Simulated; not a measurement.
# SiC/Be2C/TiB2: a contact from a semiconductor to a metal, part 3 of 5

Aim: where the metal's Fermi level sits in the semiconductor's gap in SiC/Be2C/TiB2, and what the stack passes. The semiconductor is SiC zinc blende(111), undoped, with its far face capped by hydrogen, and the metal is TiB2 AlB2(0001), with Be2C fluorite(111) between them (whole trilayers). After relaxation the nearest pair at the metal is Ti–Be at 2.44 Å, at a slant. The common net has a side of 3.062 Å, which strains the semiconductor by -1.1 %, the layer between by +0.0 % and the metal by +1.1 %, against typed lattice constants near PBE's. The first steps treat the bulk crystals alone.

PBE DFT, plane waves, PAW files (the session's first sound run).

So far. Step 4 (Relaxing the interfaces): The largest force component on a free atom ends at 0.033 eV/Å. At one or more of this run's solves the program warned of density in the dipole ramp over its bound, where dipole, forces and levels can be off.

### Step 5. The contact's transmission, atomic planes in the barrier 6, gap between the electrodes 7.58 Å

This step: PBE DFT, plane waves, PAW files; ballistic transmission by layer matching between semi-infinite leads.

System of this step: SiC/Be2C/TiB2. The cell holds 39 atoms: 9 C, 7 Si, 4 Be, 6 Ti, 12 B and 1 H. Cell: a = 3.062 Å, b = 3.062 Å, c = 56.149 Å, α = 90.0°, β = 90.0°, γ = 120.0°. Regions: left electrode, 14 atoms (7 C and 7 Si); barrier, 6 atoms (4 Be and 2 C); right electrode, 18 atoms (6 Ti and 12 B). Vacuum lies along c.

The semiconductor is one lead and the metal the other. The lead's open channels mark its band edges against the Fermi level.

Contents of input.yaml:

```yaml
crystal:
  lattice:
    - [3.062, 0.0, 0.0]
    - [-1.531, 2.6517697864, 0.0]
    - [0.0, 0.0, 56.1485570678]
  atoms:
    - { symbol: C, position: [0.66666667, 0.33333333, 0.1442601631] }
    - { symbol: Si, position: [0.0, 0.0, 0.155667041] }
    - { symbol: C, position: [0.0, 0.0, 0.1894012715] }
    - { symbol: Si, position: [0.33333333, 0.66666667, 0.2008081494] }
    - { symbol: C, position: [0.33333333, 0.66666667, 0.2345423799] }
    - { symbol: Si, position: [0.66666667, 0.33333333, 0.2459492578] }
    - { symbol: C, position: [0.66666667, 0.33333333, 0.2796834883] }
    - { symbol: Si, position: [0.0, 0.0, 0.2910903663] }
    - { symbol: C, position: [0.0, 0.0, 0.3248245967] }
    - { symbol: Si, position: [0.33333333, 0.66666667, 0.3362314747] }
    - { symbol: C, position: [0.33333333, 0.66666667, 0.3699657052] }
    - { symbol: Si, position: [0.66666667, 0.33333333, 0.3813725831] }
    - { symbol: C, position: [0.66666667, 0.33333333, 0.4151591316] }
    - { symbol: Si, position: [0.0, 0.0, 0.4264958382] }
    - { symbol: Be, position: [0.33333333, 0.66666667, 0.4668624221] }
    - { symbol: C, position: [0.66666667, 0.33333333, 0.4792989001] }
    - { symbol: Be, position: [0.0, 0.0, 0.4872053556] }
    - { symbol: Be, position: [0.66666667, 0.33333333, 0.5117024308] }
    - { symbol: C, position: [0.0, 0.0, 0.5260992654] }
    - { symbol: Be, position: [0.33333333, 0.66666667, 0.5315948738] }
    - { symbol: Ti, position: [0.66666667, 0.33333333, 0.5615182416] }
    - { symbol: B, position: [0.0, 0.0, 0.5892964322] }
    - { symbol: B, position: [0.33333333, 0.66666667, 0.5897625101] }
    - { symbol: Ti, position: [0.66666667, 0.33333333, 0.6180454485] }
    - { symbol: B, position: [0.0, 0.0, 0.6466327013] }
    - { symbol: B, position: [0.33333333, 0.66666667, 0.6466327013] }
    - { symbol: Ti, position: [0.66666667, 0.33333333, 0.675219954] }
    - { symbol: B, position: [0.0, 0.0, 0.7038072068] }
    - { symbol: B, position: [0.33333333, 0.66666667, 0.7038072068] }
    - { symbol: Ti, position: [0.66666667, 0.33333333, 0.7323944595] }
    - { symbol: B, position: [0.0, 0.0, 0.7609817123] }
    - { symbol: B, position: [0.33333333, 0.66666667, 0.7609817123] }
    - { symbol: Ti, position: [0.66666667, 0.33333333, 0.789568965] }
    - { symbol: B, position: [0.0, 0.0, 0.8181562178] }
    - { symbol: B, position: [0.33333333, 0.66666667, 0.8181562178] }
    - { symbol: Ti, position: [0.66666667, 0.33333333, 0.8467434705] }
    - { symbol: B, position: [0.0, 0.0, 0.8753307233] }
    - { symbol: B, position: [0.33333333, 0.66666667, 0.8753307233] }
    - { symbol: H, position: [0.66666667, 0.33333333, 0.1246692767] }
kpoints:
  mp_grid: { grid: [12, 12, 1] }
scf:
  occupations: { method: fermi_dirac, width: 0.1 }
  max_iter: 150
hamiltonian:
  xc: pbe
efield:
  axis: 3
  dipole_correction: true
output:
  transmission:
    kmesh: [18, 18]
    e_range: [-2.5, 2.5]
    de: 0.05
    leads: [[5, 7], [29, 32]]
  dos: { projected: true, e_range: [-6, 5], de: 0.05 }
  write_potential: true
  write_density: true
  volumetric_format: npy
  elf: true
```

Command:

```
dft run input.yaml --threads 4 --pin off --max-ram 16384MiB --backend cpu --events-out ev --progress --plain --runs-dir out
```

Numbers of over 12 decimals in the logs are rounded to 6 here.

Log:

```text
[...]
Crystal: 39 atoms, lattice volume = 455.911 Å³
Basis set: ecut = 420 eV, 8863 PW (Γ)
Bands: 130, of which v1, the nominal top of the filled ones, is band 91 counted from 1 (90 counted from 0)
Symmetry: 6 space group operations
[...]
k-points: 19 of 144 (time reversal used)
[...]
SCF iter   1: F=—  HF=-23983.176993 eV  |F-HF|=—  |Δ(HF+E_count)|=         —  Δρ=5.64e-3  dr2=3.67e0  ethr=1.77e-3  p=-0.185 e·Å  D=-7.34e-2 V/Å  ΔV_dip=4.12 eV  dr2_dipole=1.59e-1  V_vac-E_F(+/−)=6.09/1.96 eV  ⟨swp⟩=11.9  Hψ=15921  notcnv=0  defer=117
[...]
SCF iter  14: F=-23983.065622 eV  HF=-23983.065622 eV  |F-HF|=1.83e-8  |Δ(HF+E_count)|=   1.96e-9  Δρ=1.21e-6  dr2=2.38e-8  ethr=5.52e-11  p=-0.129 e·Å  D=-5.13e-2 V/Å  ΔV_dip=2.88 eV  dr2_dipole=1.43e-9  V_vac-E_F(+/−)=6.21/3.33 eV  ⟨swp⟩=2.6  Hψ=4296  notcnv=0
[...]
SCF 1 converged in 14 iterations: F = -23983.065622 eV  dr2 = 2.38e-8
[...]
transmission: 155 of 1517 steps passed
transmission: 307 of 1517 steps passed
[...]
transmission: 1517 of 1517 steps passed
WARN: The output density's exchange-correlation potential varies sharply where the density is thin. Do not read a vacuum level from v_tot or v_xc, or from such a field of the output density. On a cell that repeats whose density bears no net charge and no dipole along the vacuum's axis use v_es (v_loc + v_h of the components); under efield.dipole_correction with no amplitude use v_es + v_field, which holds any externa [...]
SCF converged after 14 iterations
Free energy (F): -23983.065622 eV
[...]
Internal energy: -23982.854144 eV  (E = F + TS)
E sigma→0 (E₀):  -23982.959883 eV
Entropy (-TS):   -0.211479 eV (-5.423 meV/atom)
Fermi energy:    8.127987 eV
Dipole field:    D = -0.051310 V/Å  (p = -0.129277 e·Å, saw-weighted, corrected)
Work function:   Φ+ = 6.2065 eV (in doubt: plateau slope 1.5e-2 eV/Å)   Φ− = 3.3272 eV
[...]
--- Band table (eV; the first three rows and the last of 19) ---
  k-point 0: bands = [... 87 lower, 8.1686, 8.2051, 8.2051, 8.2376, 8.5076, 8.5575, 8.5575, 8.7817, ... 35 higher]
  k-point 1: bands = [... 87 lower, 8.0988, 8.2094, 8.3486, 8.3667, 8.5411, 8.7045, 8.7088, 8.8216, ... 35 higher]
  k-point 2: bands = [... 87 lower, 7.5446, 7.6334, 8.1872, 8.5391, 8.7622, 8.7721, 8.8938, 9.0128, ... 35 higher]
  k-point 18: bands = [... 87 lower, 6.2853, 6.4943, 7.9805, 8.4721, 8.4721, 9.2610, 9.3136, 9.7521, ... 35 higher]
--- Transmission ---
  basis      : 73 plane waves across, 41 finite elements along
  points     : 37, standing for a mesh of 18 x 18
  energies   : 101 from -2.500000 to 2.500000 eV about the Fermi level, 0.050000 eV apart; the leads are filled to 0.000000 eV, and channels, transmission and decay are at 0.000000 eV
  crystal 0  : C1Si1, at the sites [5, 7], period 2.5346 Å, over 17.74 Å; its Hamiltonian steps by up to 3.4 meV
    offset         : up to 0.0000 Å between an atom of the period and one for which it stands
    channels       : 0.000000e0 a spin
    conductance    : none, the energies end too early or step too widely for 300 K: set another output.transmission.e_range or a lower de, or, where they end at an eighth of basis.ecutwfc, a higher one
    slowest decay  : 0.1768 /Å at (0.5000, 0.0000)
  crystal 1  : Ti1B2, at the sites [29, 32], period 3.2103 Å, over 16.05 Å; its Hamiltonian steps by up to 127.2 meV: too much for a lead, lay more layers or, if its atoms are ordered, name the step of that order
[...]
channels       : 1.944444e-1 a spin
[...]
slowest decay  : 0.0424 /Å at (0.3333, 0.1667)
  junction   : crystal 0 to crystal 1, 16.97 to 39.62 Å
    transmission   : 0.000000e0 a spin
[...]
```

It took 2.3 min on 4 threads of Arm Neoverse V2, shared host; peak memory 2.3 GiB; 9 min of CPU time.

This step gave:

```
free energy                                         : -23983.0656 eV
Fermi energy                                        : 8.128 eV
level to which the leads are filled                 : 0 eV from the Fermi level
transmission at the Fermi level (a spin, zone mean) : 0
channels of the lower lead                          : 0
channels of the upper lead                          : 0.1944
potential step in the lower lead                    : 3.4 meV
potential step in the upper lead                    : 127.2 meV
```

One spin. The transmission, zone mean by energy, zero at the Fermi level:

energy (eV), transmission, zone mean and a bar:
```
   -2.400      0.030 ########
   -2.200      0.010 ###
   -2.000      0.002 #
   -1.800      0.030 ########
   -1.750      0.071 ##################
   -1.600      0.059 ###############
   -1.400      0.034 #########
   -1.200      0.023 ######
   -1.000      0.008 ##
   -0.800      0.000 
   -0.600      0.000 
   -0.400      0.000 
   -0.200      0.000 
    0.000      0.000 
    0.200      0.000 
    0.400      0.000 
    0.600      0.000 
    0.800      0.000 
    1.000      0.000 
    1.200      0.009 ##
    1.400      0.017 ####
    1.600      0.062 ###############
    1.800      0.119 ##############################
    2.000      0.051 #############
    2.200      0.078 ####################
    2.300      0.100 #########################
    2.400      0.090 #######################
    2.450      0.112 ############################
```

One spin. Open channels, zone mean against energy, zero at the Fermi level:

```
energy (eV)  lower lead  upper lead
     -2.400        1.47       0.772
     -2.200        1.34       0.698
     -2.000        1.11       0.685
     -1.800       0.917       0.744
     -1.600       0.676       0.787
     -1.400       0.472       0.843
     -1.200       0.306       0.843
     -1.000       0.157       0.657
     -0.800           0       0.620
     -0.600           0       0.620
     -0.400           0       0.262
     -0.200           0       0.231
      0.000           0       0.194
      0.200           0       0.472
      0.400           0       0.602
      0.600     0.00926       0.867
      0.800      0.0648       0.960
      1.000       0.102        1.03
      1.200       0.139        1.16
      1.400       0.176        1.34
      1.600       0.287        1.52
      1.800       0.306        1.67
      2.000       0.361        1.92
      2.200       0.472        1.98
      2.400       0.528        1.81
```

Projected DOS an atom over height of the atomic layer and energy from the Fermi level. Layers: H C Si C Si C Si C Si C Si C Si C Si Be BeC Be BeC Ti B2 Ti B2 Ti B2 Ti B2 Ti B2 Ti B2; projections on atoms miss part of the total, and the computed bands can run out at the top of the range; a column is the mean of 2 neighbouring layers, the last of those left over.

Values in states/eV, 22 rows by 16 columns, each cell a mean:
```
0.19 0.31 0.25 0.28 0.27 0.27 0.27 0.15 0.09 0.30 0.41 0.38 0.39 0.44 0.37 0.16
0.18 0.29 0.32 0.30 0.30 0.28 0.26 0.15 0.07 0.38 0.45 0.52 0.52 0.52 0.41 0.14
0.15 0.22 0.24 0.27 0.25 0.24 0.21 0.12 0.02 0.33 0.47 0.55 0.53 0.59 0.53 0.11
0.16 0.16 0.17 0.15 0.15 0.16 0.18 0.16 0.02 0.50 0.79 0.75 0.84 0.86 1.56 0.21
0.07 0.10 0.14 0.14 0.15 0.13 0.14 0.15 0.02 0.91 1.57 1.44 1.45 1.47 1.36 0.24
0.02 0.07 0.09 0.07 0.07 0.08 0.17 0.22 0.02 1.11 1.10 1.21 1.13 1.12 0.91 0.22
0.01 0.04 0.07 0.08 0.07 0.07 0.08 0.11 0.02 1.18 0.85 0.86 0.86 0.82 0.59 0.14
0.01 0.02 0.04 0.05 0.05 0.03 0.03 0.04 0.01 0.90 0.59 0.58 0.60 0.54 0.38 0.11
0.00 0.00 0.01 0.01 0.01 0.01 0.04 0.06 0.02 0.69 0.43 0.44 0.42 0.31 0.23 0.09
0.00 0.00 0.00 0.00 0.01 0.03 0.10 0.16 0.06 0.72 0.29 0.21 0.18 0.21 0.28 0.24
0.00 0.00 0.00 0.00 0.01 0.04 0.17 0.52 0.05 0.28 0.16 0.17 0.16 0.20 0.43 0.74
0.06 0.03 0.02 0.02 0.03 0.05 0.07 0.30 0.02 0.23 0.21 0.25 0.29 0.28 0.25 0.32
0.21 0.17 0.19 0.19 0.17 0.16 0.11 0.03 0.07 0.38 0.36 0.36 0.37 0.39 0.39 0.59
0.26 0.34 0.37 0.39 0.36 0.30 0.25 0.06 0.10 0.43 0.42 0.40 0.39 0.37 0.40 0.32
0.34 0.52 0.56 0.55 0.55 0.51 0.39 0.11 0.15 0.40 0.39 0.41 0.41 0.45 0.52 0.49
0.32 0.57 0.52 0.44 0.51 0.54 0.55 0.16 0.42 0.44 0.56 0.62 0.65 0.67 0.56 0.33
0.33 0.67 0.48 0.57 0.52 0.56 0.48 0.17 0.29 0.39 0.61 0.63 0.61 0.55 0.48 0.40
0.29 0.55 0.51 0.54 0.54 0.53 0.51 0.17 0.21 0.31 0.46 0.45 0.44 0.44 0.44 0.33
0.33 0.47 0.51 0.47 0.48 0.47 0.46 0.17 0.18 0.35 0.40 0.36 0.36 0.38 0.36 0.21
0.36 0.36 0.41 0.38 0.36 0.41 0.43 0.18 0.19 0.41 0.37 0.37 0.36 0.35 0.31 0.16
0.36 0.30 0.32 0.33 0.34 0.34 0.36 0.17 0.24 0.50 0.31 0.29 0.30 0.28 0.28 0.25
0.43 0.31 0.37 0.36 0.37 0.34 0.33 0.18 0.16 0.26 0.25 0.24 0.21 0.23 0.21 0.22
```
Columns: height of the atomic layer (Å) from 7.55 to 49.1 (not evenly spaced); rows upwards: energy from the Fermi level (eV) from -6 to 5.

Valence density in the ca plane at fractional y = 0.333, with atoms of C and Si and Be and Ti and H within 0.2 Å of it. It is the smooth field of the valence electrons, not physical close to the nuclei.

Ten steps, logarithmic in the rise over the least value, from '0' (0.07 × 1e0 e/Å³) to '9' (9.76 × 1e0 e/Å³), each cell a mean:
```
21001244432222322235653222235643222245642222
31001356543211221258985222268984212379973212
31001356654201211269996211379985211479984111
21001355543212221258985222268974222368873222
21001234432222332224543233235542232235532232
21111123321123333222222344322222343322223343
22111122211123443211123344321123444321123444
21111223321123333222222333322222343322223343
```
Columns run along c (16.0 Å, from fractional 0.43 to 0.72 of the cell), rows up along a (3.1 Å). Atoms in or near the plane, at fractional coordinates: C at (0.48, 0.67), Be at (0.51, 0.67), Ti at (0.56, 0.67), Ti at (0.62, 0.67), Ti at (0.68, 0.67).

Electrostatic potential energy in the ca plane at fractional y = 0.333, with atoms of C and Si and Be and Ti and H within 0.2 Å of it. With pseudopotentials it is smooth inside the atoms' cores, unlike the true potential.

Values in eV, 5 rows by 16 columns, each cell a mean:
```
  9  10  -5   1  -8   3  -1 -20   1   3 -20  -3   6 -16  -9   6
 10  10 -22 -12 -27  -4  -8 -30  -4  -1 -30 -11   4 -27 -19   6
  9  10  -6   0  -9   3  -1 -20   1   3 -20  -3   5 -17  -9   6
  5   8   5   6   7   3   6   4   5   4   4   5   3   5   5   3
  5   8   5   5   7   3   6   5   5   4   5   5   3   5   6   3
```
Columns run along c (16.0 Å, from fractional 0.43 to 0.72 of the cell; values clipped at the 3rd and 97th percentile), rows up along a (3.1 Å). Atoms in or near the plane, at fractional coordinates: C at (0.48, 0.67), Be at (0.51, 0.67), Ti at (0.56, 0.67), Ti at (0.62, 0.67), Ti at (0.68, 0.67).

ELF in the ca plane at fractional y = 0.333, with atoms of C and Si and Be and Ti and H within 0.2 Å of it. It is the smooth field of the valence electrons, not physical close to the nuclei.

Values, 5 rows by 16 columns, each cell a mean:
```
0.35 0.29 0.75 0.71 0.28 0.45 0.22 0.47 0.28 0.29 0.46 0.28 0.33 0.39 0.31 0.37
0.25 0.28 0.44 0.66 0.13 0.17 0.29 0.35 0.25 0.20 0.36 0.32 0.14 0.37 0.37 0.14
0.34 0.29 0.74 0.70 0.27 0.44 0.23 0.47 0.28 0.29 0.45 0.28 0.33 0.40 0.31 0.36
0.51 0.34 0.54 0.40 0.43 0.75 0.42 0.22 0.63 0.66 0.21 0.53 0.73 0.27 0.42 0.76
0.51 0.34 0.53 0.39 0.43 0.76 0.43 0.21 0.64 0.68 0.21 0.55 0.74 0.27 0.43 0.77
```
Columns run along c (16.0 Å, from fractional 0.43 to 0.72 of the cell), rows up along a (3.1 Å). Atoms in or near the plane, at fractional coordinates: C at (0.48, 0.67), Be at (0.51, 0.67), Ti at (0.56, 0.67), Ti at (0.62, 0.67), Ti at (0.68, 0.67).

The semiconductor's channels close between -0.85 and +0.55 eV. In the worse lead the potential repeats within 127 meV, which the program flags as too much for a lead, so the metal lead, which has this step, is on the short side. At one or more of this run's solves the program warned of density in the dipole ramp over its bound, where dipole, forces and levels can be off.

[end of part 3 of 5]

[Logs are printed without paths, hosts, clocks, repeated set-up lines and the standing remarks that a program may print on its own settings, such as how far it seeks lower states.]

[Hosts, paths, dates, database ids (printed as entryN), source tags and the programs' standing remarks are cut or masked in the printed files.]
